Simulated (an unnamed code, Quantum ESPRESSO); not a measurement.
# Evanescent states of MgSe, rock salt type, lattice constant set to 5.535 Å, part 2 of 4

Aim: how fast states decay in the gap of MgSe, rock salt type, lattice constant set to 5.535 Å.

Quantum ESPRESSO 7.5; plane-wave DFT, LDA, GBRV ultrasoft pseudopotentials; cross-check by the unnamed code with PAW datasets.

So far. Step 2 (Ground state): The run needed 8 iterations to bring the estimated error under 1e-09 Ry.

The structure was built from a prototype and need not be the compound's stable phase.

## Step 3: Complex band structure

Level of this step: complex band structure by pwcond; plane-wave DFT, LDA, GBRV ultrasoft pseudopotentials (Quantum ESPRESSO).

ikind = 0 solves one period of the crystal for all kz, real and complex, at each energy and k across. ewind and epsproj trim the two-dimensional plane-wave basis; nz1 sets the subslabs.

cbs.in reads:

```
&inputcond
  outdir = './out'
  prefixl = 'scf'
  band_file = 'cbs'
  ikind = 0
  ewind = 4.0
  epsproj = 1e-05
  nz1 = 7
  energy0 = 7.44
  denergy = -0.24
/
4
  0.00000000 0.00000000 1.00000000
  0.50000000 0.00000000 1.00000000
  0.50000000 0.50000000 1.00000000
  0.25000000 0.00000000 1.00000000
40
```

Run with:

```sh
> OMP_NUM_THREADS=1 mpirun -n 2 pwcond.x -in cbs.in > cbs.out
```

What it wrote:

```text
[banner, memory and clock lines left out]
Program PWCOND v.7.5 starts

          URL

     ./out/scf.save/

     IMPORTANT: XC functional enforced from input :
     Exchange-correlation= PZ
                           (   1   1   0   0   0   0   0)
     Any further DFT definition will be discarded
     Please, verify this is what you really want

     Reading collected, re-writing distributed wavefunctions

===== INPUT FILE containing the left lead =====

     GEOMETRY:

     lattice parameter (alat)  =       7.3961  a.u.
     the volume                =     572.1626 (a.u.)^3
     the cross section         =      54.7020 (a.u.)^2
     l of the unit cell        =       1.4142 (alat)
     number of atoms/cell      =            4
     number of atomic types    =            2

     crystal axes: (cart. coord. in units of alat)
               a(1) = (  1.0000  0.0000  0.0000 )
               a(2) = (  0.0000  1.0000  0.0000 )
               a(3) = (  0.0000  0.0000  1.4142 )

   Cartesian axes

     site n.     atom                  positions (alat units)
          1        Mg     tau(  1)=(  0.0000  0.0000  1.4142  )
          2        Se     tau(  2)=(  0.5000  0.5000  1.4142  )
          3        Mg     tau(  3)=(  0.5000  0.5000  0.7071  )
          4        Se     tau(  4)=(  0.0000  0.0000  0.7071  )

     nr1s                      =           30
     nr2s                      =           30
     nr3s                      =           45
     nr1sx                     =           30
     nr2sx                     =           30
     nr3sx                     =           45
     nr1                       =           36
     nr2                       =           36
     nr3                       =           48
     nr1x                      =           36
     nr2x                      =           36
     nr3x                      =           48

 _______________________________
  Radii of nonlocal spheres:

     type       ibeta     ang. mom.          radius (alat units)
       Mg         1         0                    0.2048
       Mg         2         0                    0.2048
       Mg         3         0                    0.2048
       Mg         4         1                    0.2048
       Mg         5         1                    0.2048
       Mg         6         2                    0.2048
       Mg         7         2                    0.2048
       Se         1         0                    0.2445
       Se         2         0                    0.2445
       Se         3         1                    0.2445
       Se         4         1                    0.2445
       Se         5         2                    0.2445
       Se         6         2                    0.2445
----- General information -----

----- Complex band structure calculation -----

     nrx                       =           30
     nry                       =           30
     nz1                       =            7

     energy0               =         7.4E+00
     denergy               =        -2.4E-01
     nenergy               =         40
     ecut2d                =         4.0E+01
     ewind                 =         4.0E+00
     epsproj               =         1.0E-05

     number of k_|| points=    4
                       cryst. coord.
        k(    1) = (   0.0000000   0.0000000), wk =   0.2500000
        k(    2) = (   0.5000000   0.0000000), wk =   0.2500000
        k(    3) = (   0.5000000   0.5000000), wk =   0.2500000
        k(    4) = (   0.2500000   0.0000000), wk =   0.2500000
----- Information about left lead -----

     nocros                   =           37
     noins                    =           37
     norb                     =          111
     norbf                    =          111
     nrz                      =           45

      iorb      type   ibeta   ang. mom.   m       position (alat)
        1        1       1        0        1   taunew(   1)=(  0.0000  0.0000  0.0000)
        2        1       2        0        1   taunew(   2)=(  0.0000  0.0000  0.0000)
        3        1       3        0        1   taunew(   3)=(  0.0000  0.0000  0.0000)
        4        1       4        1        1   taunew(   4)=(  0.0000  0.0000  0.0000)
        5        1       4        1        2   taunew(   5)=(  0.0000  0.0000  0.0000)
        6        1       4        1        3   taunew(   6)=(  0.0000  0.0000  0.0000)
        7        1       5        1        1   taunew(   7)=(  0.0000  0.0000  0.0000)
        8        1       5        1        2   taunew(   8)=(  0.0000  0.0000  0.0000)
        9        1       5        1        3   taunew(   9)=(  0.0000  0.0000  0.0000)
       10        1       6        2        1   taunew(  10)=(  0.0000  0.0000  0.0000)
       11        1       6        2        2   taunew(  11)=(  0.0000  0.0000  0.0000)
       12        1       6        2        3   taunew(  12)=(  0.0000  0.0000  0.0000)
       13        1       6        2        4   taunew(  13)=(  0.0000  0.0000  0.0000)
       14        1       6        2        5   taunew(  14)=(  0.0000  0.0000  0.0000)
       15        1       7        2        1   taunew(  15)=(  0.0000  0.0000  0.0000)
       16        1       7        2        2   taunew(  16)=(  0.0000  0.0000  0.0000)
       17        1       7        2        3   taunew(  17)=(  0.0000  0.0000  0.0000)
       18        1       7        2        4   taunew(  18)=(  0.0000  0.0000  0.0000)
       19        1       7        2        5   taunew(  19)=(  0.0000  0.0000  0.0000)
       20        2       1        0        1   taunew(  20)=(  0.5000  0.5000  0.0000)
       21        2       2        0        1   taunew(  21)=(  0.5000  0.5000  0.0000)
       22        2       3        1        1   taunew(  22)=(  0.5000  0.5000  0.0000)
       23        2       3        1        2   taunew(  23)=(  0.5000  0.5000  0.0000)
       24        2       3        1        3   taunew(  24)=(  0.5000  0.5000  0.0000)
       25        2       4        1        1   taunew(  25)=(  0.5000  0.5000  0.0000)
       26        2       4        1        2   taunew(  26)=(  0.5000  0.5000  0.0000)
       27        2       4        1        3   taunew(  27)=(  0.5000  0.5000  0.0000)
       28        2       5        2        1   taunew(  28)=(  0.5000  0.5000  0.0000)
       29        2       5        2        2   taunew(  29)=(  0.5000  0.5000  0.0000)
       30        2       5        2        3   taunew(  30)=(  0.5000  0.5000  0.0000)
       31        2       5        2        4   taunew(  31)=(  0.5000  0.5000  0.0000)
       32        2       5        2        5   taunew(  32)=(  0.5000  0.5000  0.0000)
       33        2       6        2        1   taunew(  33)=(  0.5000  0.5000  0.0000)
[...]
41        1       4        1        1   taunew(  41)=(  0.5000  0.5000  0.7071)
       42        1       4        1        2   taunew(  42)=(  0.5000  0.5000  0.7071)
       43        1       4        1        3   taunew(  43)=(  0.5000  0.5000  0.7071)
       44        1       5        1        1   taunew(  44)=(  0.5000  0.5000  0.7071)
       45        1       5        1        2   taunew(  45)=(  0.5000  0.5000  0.7071)
       46        1       5        1        3   taunew(  46)=(  0.5000  0.5000  0.7071)
       47        1       6        2        1   taunew(  47)=(  0.5000  0.5000  0.7071)
       48        1       6        2        2   taunew(  48)=(  0.5000  0.5000  0.7071)
       49        1       6        2        3   taunew(  49)=(  0.5000  0.5000  0.7071)
       50        1       6        2        4   taunew(  50)=(  0.5000  0.5000  0.7071)
       51        1       6        2        5   taunew(  51)=(  0.5000  0.5000  0.7071)
       52        1       7        2        1   taunew(  52)=(  0.5000  0.5000  0.7071)
       53        1       7        2        2   taunew(  53)=(  0.5000  0.5000  0.7071)
       54        1       7        2        3   taunew(  54)=(  0.5000  0.5000  0.7071)
       55        1       7        2        4   taunew(  55)=(  0.5000  0.5000  0.7071)
       56        1       7        2        5   taunew(  56)=(  0.5000  0.5000  0.7071)
       57        2       1        0        1   taunew(  57)=(  0.0000  0.0000  0.7071)
       58        2       2        0        1   taunew(  58)=(  0.0000  0.0000  0.7071)
       59        2       3        1        1   taunew(  59)=(  0.0000  0.0000  0.7071)
       60        2       3        1        2   taunew(  60)=(  0.0000  0.0000  0.7071)
       61        2       3        1        3   taunew(  61)=(  0.0000  0.0000  0.7071)
       62        2       4        1        1   taunew(  62)=(  0.0000  0.0000  0.7071)
       63        2       4        1        2   taunew(  63)=(  0.0000  0.0000  0.7071)
       64        2       4        1        3   taunew(  64)=(  0.0000  0.0000  0.7071)
       65        2       5        2        1   taunew(  65)=(  0.0000  0.0000  0.7071)
       66        2       5        2        2   taunew(  66)=(  0.0000  0.0000  0.7071)
       67        2       5        2        3   taunew(  67)=(  0.0000  0.0000  0.7071)
       68        2       5        2        4   taunew(  68)=(  0.0000  0.0000  0.7071)
       69        2       5        2        5   taunew(  69)=(  0.0000  0.0000  0.7071)
       70        2       6        2        1   taunew(  70)=(  0.0000  0.0000  0.7071)
       71        2       6        2        2   taunew(  71)=(  0.0000  0.0000  0.7071)
       72        2       6        2        3   taunew(  72)=(  0.0000  0.0000  0.7071)
       73        2       6        2        4   taunew(  73)=(  0.0000  0.0000  0.7071)
       74        2       6        2        5   taunew(  74)=(  0.0000  0.0000  0.7071)
       75        1       1        0        1   taunew(  75)=(  0.0000  0.0000  1.4142)
       76        1       2        0        1   taunew(  76)=(  0.0000  0.0000  1.4142)
       77        1       3        0        1   taunew(  77)=(  0.0000  0.0000  1.4142)
       78        1       4        1        1   taunew(  78)=(  0.0000  0.0000  1.4142)
       79        1       4        1        2   taunew(  79)=(  0.0000  0.0000  1.4142)
       80        1       4        1        3   taunew(  80)=(  0.0000  0.0000  1.4142)
       81        1       5        1        1   taunew(  81)=(  0.0000  0.0000  1.4142)
       82        1       5        1        2   taunew(  82)=(  0.0000  0.0000  1.4142)
       83        1       5        1        3   taunew(  83)=(  0.0000  0.0000  1.4142)
       84        1       6        2        1   taunew(  84)=(  0.0000  0.0000  1.4142)
       85        1       6        2        2   taunew(  85)=(  0.0000  0.0000  1.4142)
       86        1       6        2        3   taunew(  86)=(  0.0000  0.0000  1.4142)
       87        1       6        2        4   taunew(  87)=(  0.0000  0.0000  1.4142)
       88        1       6        2        5   taunew(  88)=(  0.0000  0.0000  1.4142)
       89        1       7        2        1   taunew(  89)=(  0.0000  0.0000  1.4142)
       90        1       7        2        2   taunew(  90)=(  0.0000  0.0000  1.4142)
       91        1       7        2        3   taunew(  91)=(  0.0000  0.0000  1.4142)
       92        1       7        2        4   taunew(  92)=(  0.0000  0.0000  1.4142)
       93        1       7        2        5   taunew(  93)=(  0.0000  0.0000  1.4142)
       94        2       1        0        1   taunew(  94)=(  0.5000  0.5000  1.4142)
       95        2       2        0        1   taunew(  95)=(  0.5000  0.5000  1.4142)
       96        2       3        1        1   taunew(  96)=(  0.5000  0.5000  1.4142)
       97        2       3        1        2   taunew(  97)=(  0.5000  0.5000  1.4142)
       98        2       3        1        3   taunew(  98)=(  0.5000  0.5000  1.4142)
       99        2       4        1        1   taunew(  99)=(  0.5000  0.5000  1.4142)
      100        2       4        1        2   taunew( 100)=(  0.5000  0.5000  1.4142)
      101        2       4        1        3   taunew( 101)=(  0.5000  0.5000  1.4142)
      102        2       5        2        1   taunew( 102)=(  0.5000  0.5000  1.4142)
      103        2       5        2        2   taunew( 103)=(  0.5000  0.5000  1.4142)
      104        2       5        2        3   taunew( 104)=(  0.5000  0.5000  1.4142)
      105        2       5        2        4   taunew( 105)=(  0.5000  0.5000  1.4142)
      106        2       5        2        5   taunew( 106)=(  0.5000  0.5000  1.4142)
      107        2       6        2        1   taunew( 107)=(  0.5000  0.5000  1.4142)
      108        2       6        2        2   taunew( 108)=(  0.5000  0.5000  1.4142)
      109        2       6        2        3   taunew( 109)=(  0.5000  0.5000  1.4142)
      110        2       6        2        4   taunew( 110)=(  0.5000  0.5000  1.4142)
      111        2       6        2        5   taunew( 111)=(  0.5000  0.5000  1.4142)
 ngper, shell number =          177          27
 ngper, n2d =          177          87
---  E-Ef =    7.4400000  k =    0.0000000   0.0000000
---  ie =          1  ik =          1
 Nchannels of the left tip =            4
 Right moving states:
   k1(2pi/a)   k2(2pi/a)   E-Ef (eV)
   0.0721624   0.0000000   7.4400000
   0.0721624   0.0000000   7.4400000
  -0.2429198  -0.0000000   7.4400000
  -0.4490363  -0.0000000   7.4400000
 Left moving states:
   k1(2pi/a)   k2(2pi/a)   E-Ef (eV)
  -0.0721624   0.0000000   7.4400000
  -0.0721624   0.0000000   7.4400000
   0.2429198  -0.0000000   7.4400000
   0.4490363  -0.0000000   7.4400000

---  E-Ef =    7.2000000  k =    0.0000000   0.0000000
---  ie =          2  ik =          1
 Nchannels of the left tip =            3
 Right moving states:
   k1(2pi/a)   k2(2pi/a)   E-Ef (eV)
  -0.0933348  -0.0000000   7.2000000
  -0.2679475  -0.0000000   7.2000000
  -0.4758964  -0.0000000   7.2000000
 Left moving states:
   k1(2pi/a)   k2(2pi/a)   E-Ef (eV)
   0.0933348  -0.0000000   7.2000000
   0.2679475  -0.0000000   7.2000000
   0.4758964  -0.0000000   7.2000000
[... further energies and points left out ...]
---  E-Ef =   -1.6800000  k =    0.2500000   0.0000000
---  ie =         39  ik =          4
 Nchannels of the left tip =            1
 Right moving states:
   k1(2pi/a)   k2(2pi/a)   E-Ef (eV)
   0.3439868   0.0000000  -1.6800000
 Left moving states:
   k1(2pi/a)   k2(2pi/a)   E-Ef (eV)
  -0.3439868   0.0000000  -1.6800000

---  E-Ef =   -1.9200000  k =    0.2500000   0.0000000
---  ie =         40  ik =          4
 Nchannels of the left tip =            1
 Right moving states:
   k1(2pi/a)   k2(2pi/a)   E-Ef (eV)
   0.2992848   0.0000000  -1.9200000
 Left moving states:
   k1(2pi/a)   k2(2pi/a)   E-Ef (eV)
  -0.2992848   0.0000000  -1.9200000

Note: The following floating-point exceptions are signalling: IEEE_UNDERFLOW_FLAG IEEE_DENORMAL
Note: The following floating-point exceptions are signalling: IEEE_UNDERFLOW_FLAG IEEE_DENORMAL
```

This step gave:

* peak of the smallest κ at the zone centre: 0.135 Å⁻¹
* energy of the peak at the zone centre: 0.96 eV
* peak of the smallest κ at (1/2, 0): 0.275 Å⁻¹
* peak of the smallest κ at (1/2, 1/2): 0.251 Å⁻¹
* peak of the smallest κ at (1/4, 0): 0.294 Å⁻¹

K across = (0, 0) in the cell's reciprocal vectors; values within 0.0025 1/Å of each other count once, columns are sorted by size at each energy, a dash where no further value was kept. The Im kz of the slowest decaying states by energy, zero at the highest filled level of the SCF mesh:

```
energy (eV)  decay 1 (Å⁻¹)  decay 2 (Å⁻¹)  decay 3 (Å⁻¹)
      -1.92           0.31          0.611           1.27
      -1.44          0.573           1.22           1.76
      -0.96          0.531           1.17           1.73
      -0.48          0.483           1.11           1.70
      -0.24          0.456           1.08           1.69
       0.00           0.01          0.014          0.427
       0.24          0.089          0.218          0.395
       0.72           0.13          0.319          0.349
       1.20          0.133          0.214          0.417
       1.68          0.105          0.459          0.804
       2.16          0.483          0.718           1.49
       2.64          0.497           0.62           1.44
       2.88            0.5          0.564           1.42
       3.36           0.43          0.499           1.37
       3.84          0.225          0.492           1.32
       4.32          0.063          0.478           1.27
       4.80          0.112          0.456           1.22
       5.28          0.124          0.427           1.16
       5.76          0.115          0.389           1.10
       6.00          0.101          0.366           1.06
       6.48           0.03          0.306          0.996
       6.96          0.217          0.925          0.932
       7.44          0.055          0.849          0.854
```

K across = (0, 0) in the cell's reciprocal vectors. Table of Re kz of states that move upwards by energy, zero at the highest filled level of the SCF mesh:

```
energy (eV)  channel 1 (Å⁻¹)  channel 2 (Å⁻¹)  channel 3 (Å⁻¹)  channel 4 (Å⁻¹)
      -1.92           -0.412                -                -                -
      -1.44           -0.324            0.324            0.324                -
      -0.96           -0.560           -0.560           -0.239                -
      -0.48           -0.353           -0.353           -0.151                -
       0.00                -                -                -                -
       0.48                -                -                -                -
       0.96                -                -                -                -
       1.44                -                -                -                -
       1.92            0.208                -                -                -
       2.40            0.110            0.327                -                -
       2.88            0.191            0.418                -                -
       3.12            0.227            0.459                -                -
       3.60            0.300            0.539                -                -
       4.08           -0.498            0.130            0.393                -
       4.56            0.392                -                -                -
       5.04            0.541                -                -                -
       5.52           -0.475                -                -                -
       6.00           -0.370                -                -                -
       6.48           -0.272                -                -                -
       6.96           -0.336           -0.169            0.561                -
       7.44           -0.510           -0.276           0.0819           0.0819
```

K across = (1/2, 0) in the cell's reciprocal vectors; values within 0.0025 1/Å of each other count once, columns are sorted by size at each energy, a dash where no further value was kept. Im kz of the slowest decaying states against energy, zero at the highest filled level of the SCF mesh:

```
energy (eV)  decay 1 (Å⁻¹)  decay 2 (Å⁻¹)  decay 3 (Å⁻¹)
      -1.92          0.981           1.18           2.08
      -1.68          0.926           1.16           2.06
      -1.20          0.784           1.11           2.02
      -0.96          0.679           1.08           2.00
      -0.72          0.495           1.06           1.99
      -0.24          0.144          0.567           1.00
       0.00          0.187          0.648          0.977
       0.24          0.217           0.69           0.95
       0.72          0.254          0.728          0.892
       0.96          0.265          0.735          0.863
       1.20          0.272          0.737          0.833
       1.68          0.275          0.729           0.77
       1.92          0.271          0.721          0.738
       2.16          0.263          0.704          0.711
       2.64          0.235          0.634          0.683
       2.88          0.212          0.596          0.666
       3.36          0.138          0.513          0.626
       3.60          0.054          0.467          0.603
       3.84          0.415          0.578           1.62
       4.32          0.278          0.519           1.57
       4.56          0.148          0.484           1.55
       4.80          0.101          0.446           1.53
       5.28          0.079          0.349           1.48
       5.52          0.284           1.46           2.21
       5.76          0.193           1.44           2.19
       6.24           0.12           1.39           2.16
       6.48          0.048          0.145           1.36
       6.72          0.068          0.156           1.33
       7.20          0.054          0.152          0.157
       7.44          0.138          0.188           1.25
```

(Continued in part 3 of 4.)

[Logs are printed without paths, hosts, clocks, repeated set-up lines and the standing remarks that a program may print on its own settings, such as how far it seeks lower states.]

[Hosts, paths, dates, database ids (printed as entryN), source tags and the programs' standing remarks are cut or masked in the printed files.]

[Maps of the electrostatic potential energy from the unnamed code leave out the sawtooth potential of an applied field or a dipole correction, so their vacuum need not be flat; planar profiles and work functions include it.]
